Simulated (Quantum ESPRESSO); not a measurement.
# Li3SI (invented, antiperovskite type): band edges, effective masses and transport, part 5 of 6

How do electrons and holes move in Li3SI (invented, antiperovskite type)? Find the band edges, their curvature and the transport coefficients against doping.

Quantum ESPRESSO 7.5; DFT LDA, scalar-relativistic, plane waves, PseudoDojo norm-conserving pseudopotentials.

So far, gap on the ground-state mesh (eV): step 2 (a first look on a coarse mesh) 2.68; step 3 (relaxing cell and atoms, occupations fixed, SCF threshold …) 3.23. The relaxed cell has a = 4.610 Å (conventional setting).

## 7. Curvature at the band edges

The curvature is taken from levels at small steps around each extremum, in 13 directions and at two step lengths.

The input, bands.in:

```
&CONTROL
  verbosity = 'high'
  calculation = 'bands'
  prefix      = 'x'
  outdir      = './tmp'
  pseudo_dir  = './pseudo'
/
&SYSTEM
  nbnd = 22
  ibrav       = 0
  nat         = 5
  ntyp        = 3
  ecutwfc     = 74.0
  occupations = 'fixed'
/
&ELECTRONS
  diago_full_acc = .true.
  diago_thr_init = 1.0d-9
  conv_thr         = 1.0d-12
  mixing_beta      = 0.7
  electron_maxstep = 100
/
ATOMIC_SPECIES
 I     126.9045  I.upf
 S      32.0600  S.upf
 Li      6.9400  Li.upf
CELL_PARAMETERS angstrom
     4.610377000    0.000000000    0.000000000
     0.000000000    4.610377000    0.000000000
     0.000000000    0.000000000    4.610377000
ATOMIC_POSITIONS crystal
 I      0.000000000   0.000000000   0.000000000
 S      0.500000000   0.500000000   0.500000000
 Li     0.500000000   0.500000000   0.000000000
 Li     0.500000000   0.000000000   0.500000000
 Li     0.000000000   0.500000000   0.500000000
K_POINTS crystal
 159
   0.000000000 -0.500000000 -0.500000000 1
   0.029350572 -0.500000000 -0.500000000 1
   0.000000000 -0.470649428 -0.500000000 1
   0.000000000 -0.500000000 -0.470649428 1
   0.020753988 -0.479246012 -0.500000000 1
   0.020753988 -0.520753988 -0.500000000 1
   0.020753988 -0.500000000 -0.479246012 1
   0.020753988 -0.500000000 -0.520753988 1
      [... 151 more points cut here ...]
```

Run with:

```bash
$ OMP_NUM_THREADS=1 mpirun -n 4 pw.x -nk 4 -in bands.in > bands.out
```

What it wrote:

```text
[banner, memory and clock lines left out]
Program PWSCF v.7.5

     Atomic positions and unit cell read from directory:
     ./tmp/x.save/

     Message from routine setup:
     using ibrav=0 with symmetry is DISCOURAGED, use correct ibrav instead

     G-vector sticks info

     bravais-lattice index     =            0
     lattice parameter (alat)  =       8.7123  a.u.
     unit-cell volume          =     661.3113 (a.u.)^3
     number of atoms/cell      =            5
     number of atomic types    =            3
     number of electrons       =        22.00
     number of Kohn-Sham states=           22
     kinetic-energy cutoff     =      74.0000  Ry
     charge density cutoff     =     296.0000  Ry
     Exchange-correlation= SLA  PW   NOGX NOGC
                           (   1   4   0   0   0   0   0)

     celldm(1)=   8.712350  celldm(2)=   0.000000  celldm(3)=   0.000000
     celldm(4)=   0.000000  celldm(5)=   0.000000  celldm(6)=   0.000000

     crystal axes: (cart. coord. in units of alat)
               a(1) = (   1.000000   0.000000   0.000000 )
               a(2) = (   0.000000   1.000000   0.000000 )
               a(3) = (   0.000000   0.000000   1.000000 )

     reciprocal axes: (cart. coord. in units 2 pi/alat)
               b(1) = (  1.000000  0.000000  0.000000 )
               b(2) = (  0.000000  1.000000  0.000000 )
               b(3) = (  0.000000  0.000000  1.000000 )

     PseudoPot. # 1 for I  read from file:
     ./pseudo/I.upf
     Pseudo is Norm-conserving + core correction, Zval =  7.0
     Using radial grid of 1182 points,  6 beta functions with:
                l(1) =   0
                l(2) =   0
                l(3) =   1
                l(4) =   1
                l(5) =   2
                l(6) =   2

     PseudoPot. # 2 for S  read from file:
     ./pseudo/S.upf
     Pseudo is Norm-conserving + core correction, Zval =  6.0
     Using radial grid of 1132 points,  6 beta functions with:
                l(1) =   0
                l(2) =   0
                l(3) =   1
                l(4) =   1
                l(5) =   2
                l(6) =   2

     PseudoPot. # 3 for Li read from file:
     ./pseudo/Li.upf
     Pseudo is Norm-conserving, Zval =  3.0
     Using radial grid of 1944 points,  4 beta functions with:
                l(1) =   0
                l(2) =   0
                l(3) =   1
                l(4) =   1

     atomic species   valence    mass     pseudopotential
     I                 7.00   126.90450     I ( 1.00)
     S                 6.00    32.06000     S ( 1.00)
     Li                3.00     6.94000     Li( 1.00)

     48 Sym. Ops., with inversion, found

   Cartesian axes

     site n.     atom                  positions (alat units)
         1        I      tau(   1) = (   0.0000000   0.0000000   0.0000000  )
         2        S      tau(   2) = (   0.5000000   0.5000000   0.5000000  )
         3        Li     tau(   3) = (   0.5000000   0.5000000   0.0000000  )
         4        Li     tau(   4) = (   0.5000000   0.0000000   0.5000000  )
         5        Li     tau(   5) = (   0.0000000   0.5000000   0.5000000  )

   Crystallographic axes

     site n.     atom                  positions (cryst. coord.)
         1        I      tau(   1) = (  0.0000000  0.0000000  0.0000000  )
         2        S      tau(   2) = (  0.5000000  0.5000000  0.5000000  )
         3        Li     tau(   3) = (  0.5000000  0.5000000  0.0000000  )
         4        Li     tau(   4) = (  0.5000000  0.0000000  0.5000000  )
         5        Li     tau(   5) = (  0.0000000  0.5000000  0.5000000  )

     number of k points=   159
                       cart. coord. in units 2pi/alat
        k(    1) = (   0.0000000  -0.5000000  -0.5000000), wk =   0.0125786
        k(    2) = (   0.0293506  -0.5000000  -0.5000000), wk =   0.0125786
        k(    3) = (   0.0000000  -0.4706494  -0.5000000), wk =   0.0125786
        k(    4) = (   0.0000000  -0.5000000  -0.4706494), wk =   0.0125786
        k(    5) = (   0.0207540  -0.4792460  -0.5000000), wk =   0.0125786
        k(    6) = (   0.0207540  -0.5207540  -0.5000000), wk =   0.0125786
        [...]

                       cryst. coord.
        k(    1) = (   0.0000000  -0.5000000  -0.5000000), wk =   0.0125786
        k(    2) = (   0.0293506  -0.5000000  -0.5000000), wk =   0.0125786
        k(    3) = (   0.0000000  -0.4706494  -0.5000000), wk =   0.0125786
        k(    4) = (   0.0000000  -0.5000000  -0.4706494), wk =   0.0125786
        k(    5) = (   0.0207540  -0.4792460  -0.5000000), wk =   0.0125786
        k(    6) = (   0.0207540  -0.5207540  -0.5000000), wk =   0.0125786
        [...]

     Dense  grid:    57051 G-vectors     FFT dimensions: (  48,  48,  48)

     Dynamical RAM for                 wfc:       2.39 MB

     Dynamical RAM for     wfc (w. buffer):       2.39 MB

     Dynamical RAM for           str. fact:       2.61 MB

     Dynamical RAM for           local pot:       0.00 MB

     Dynamical RAM for          nlocal pot:       6.51 MB

     Dynamical RAM for                qrad:       4.14 MB

     Dynamical RAM for          rho,v,vnew:       5.14 MB

     Dynamical RAM for           G-vectors:       3.70 MB

     Dynamical RAM for          h,s,v(r/c):       0.09 MB

     Dynamical RAM for          <psi|beta>:       0.02 MB

     Dynamical RAM for                 psi:       4.77 MB

     Dynamical RAM for                hpsi:       4.77 MB

     Dynamical RAM for      wfcinit/wfcrot:       4.78 MB

     The potential is recalculated from file :
     ./tmp/x.save/charge-density

     Starting wfcs are   14 randomized atomic wfcs +    8 random wfcs

     Band Structure Calculation
     Davidson diagonalization with overlap

     Computing kpt #:     1  of    40 on this pool

     Computing kpt #:     2  of    40 on this pool

     Computing kpt #:     3  of    40 on this pool

     Computing kpt #:     4  of    40 on this pool

     Computing kpt #:     5  of    40 on this pool

     Computing kpt #:     6  of    40 on this pool

     Computing kpt #:     7  of    40 on this pool

     Computing kpt #:     8  of    40 on this pool

     Computing kpt #:     9  of    40 on this pool

     Computing kpt #:    10  of    40 on this pool

     Computing kpt #:    11  of    40 on this pool

     Computing kpt #:    12  of    40 on this pool

     Computing kpt #:    13  of    40 on this pool

     Computing kpt #:    14  of    40 on this pool

     Computing kpt #:    15  of    40 on this pool

     Computing kpt #:    16  of    40 on this pool

[...]
Computing kpt #:    33  of    40 on this pool

     Computing kpt #:    34  of    40 on this pool

     Computing kpt #:    35  of    40 on this pool

     Computing kpt #:    36  of    40 on this pool

     Computing kpt #:    37  of    40 on this pool

     Computing kpt #:    38  of    40 on this pool

     Computing kpt #:    39  of    40 on this pool

     Computing kpt #:    40  of    40 on this pool

     ethr =  1.00E-09,  avg # of iterations = 41.1

     End of band structure calculation

          k = 0.0000-0.5000-0.5000 (  7120 PWs)   bands (ev):

   -40.9449 -40.9448 -40.9448  -8.8825  -7.9293  -0.5350  -0.5350   1.3461
     1.6531   2.6649   2.6649   5.8925   7.6131   7.7546   7.7546  11.4669
    11.6478  11.6478  12.1256  13.2772  13.2772  13.4419

          k = 0.0294-0.5000-0.5000 (  7144 PWs)   bands (ev):

   -40.9449 -40.9448 -40.9448  -8.8816  -7.9296  -0.5312  -0.5312   1.3454
     1.6344   2.6542   2.6542   5.9235   7.6247   7.7641   7.7641  11.4685
    11.6491  11.6491  12.1223  13.2736  13.2736  13.4488

          k = 0.0000-0.4706-0.5000 (  7136 PWs)   bands (ev):

   -40.9452 -40.9448 -40.9444  -8.8834  -7.9292  -0.5309  -0.5267   1.3443
     1.6507   2.6542   2.6577   5.9063   7.6249   7.7655   7.7668  11.4383
    11.5592  11.6622  12.0914  13.1655  13.3389  13.4841

          k = 0.0000-0.5000-0.4706 (  7136 PWs)   bands (ev):

   -40.9452 -40.9448 -40.9444  -8.8834  -7.9292  -0.5309  -0.5267   1.3443
     1.6507   2.6542   2.6577   5.9063   7.6249   7.7655   7.7668  11.4383
    11.5592  11.6622  12.0914  13.1655  13.3389  13.4841

     [... levels at further points cut ...]
          k = 0.0339-0.5339-0.5339 (  7121 PWs)   bands (ev):

   -40.9454 -40.9447 -40.9442  -8.8838  -7.9293  -0.5221  -0.5046   1.3396
     1.6218   2.6112   2.6461   5.9681   7.6506   7.7825   7.8218  11.3797
    11.4933  11.6338  12.0270  13.1687  13.2845  13.5415

     XML data file, pseudopotentials, collected wavefunctions
```

Elapsed: 54 s, on 4 MPI ranks of Arm Neoverse V2, shared host; peak memory 0.08 GiB; 3.6 min of CPU time.

Numbers from this step:

| Property | Result |
| --- | --- |
| gap | 3.228 eV |
| least direct gap at the extrema | 3.228 eV |

Principal masses from central differences at 0.008 and 0.03 1/Å; none where several bands meet, where no mass tensor could be fitted or where the gap at the point is too small for a parabola; 0.04 and 0.08 1/Å away from Γ, extrapolated to zero step, since the plane-wave count jumps with k. Band extrema:

```
      band  point  k1    k2    k3  valleys in the zone  degeneracy  E - E_VBM (eV)  direct gap there (eV)  m1 (m_e)  m2 (m_e)  m3 (m_e)  DOS mass of one valley (m_e)  conductivity mass (m_e)  non-parabolicity (1/eV)
conduction      M   0  -0.5  -0.5                    3           1           3.228                  3.228     0.195     0.442     0.442                         0.337                    0.311                        -
conduction      Γ   0     0     0                    1           1           3.815                  4.077     0.312     0.312     0.312                         0.312                    0.312                        -
   valence      M   0  -0.5  -0.5                    3           2               0                  3.228         -         -         -                             -                        -                        -
```

Cartesian directions of the cell. Directional masses, by row:

```
      band  point  branch from the edge  offset from the edge (eV)  m along 100 (m_e)  m along 010 (m_e)  m along 001 (m_e)  m along 110 (m_e)  m along 101 (m_e)  m along 011 (m_e)  m along 111 (m_e)
conduction      M                     1                          0              0.195              0.442              0.442              0.271              0.271              0.442              0.311
conduction      Γ                     1                          0              0.312              0.312              0.312              0.312              0.312              0.312              0.312
   valence      M                     1                          0               0.57              0.838              0.838               0.68               0.68                3.4               1.28
   valence      M                     2                          0               0.57               0.57               0.57               0.57               0.57              0.377              0.425
```

The band alignment (eV, zero at the valence-band maximum):

```
              energy (eV)
conduction M         3.23
conduction Γ         3.81
   valence M         0.00
   valence M         0.00
```

The refined gap is 3.228 eV, within a few meV of the value on the ground-state mesh. Spin–orbit coupling is left out, and with these heavy atoms it can move the edges and change the masses.

[end of part 5 of 6]

[Launcher and loader lines and one remark on files are left out of these logs.]

[Logs are printed without paths, hosts, clocks, repeated set-up lines and the standing remarks that a program may print on its own settings, such as how far it seeks lower states.]

[Hosts, paths, dates, database ids (printed as entryN), source tags and the programs' standing remarks are cut or masked in the printed files.]
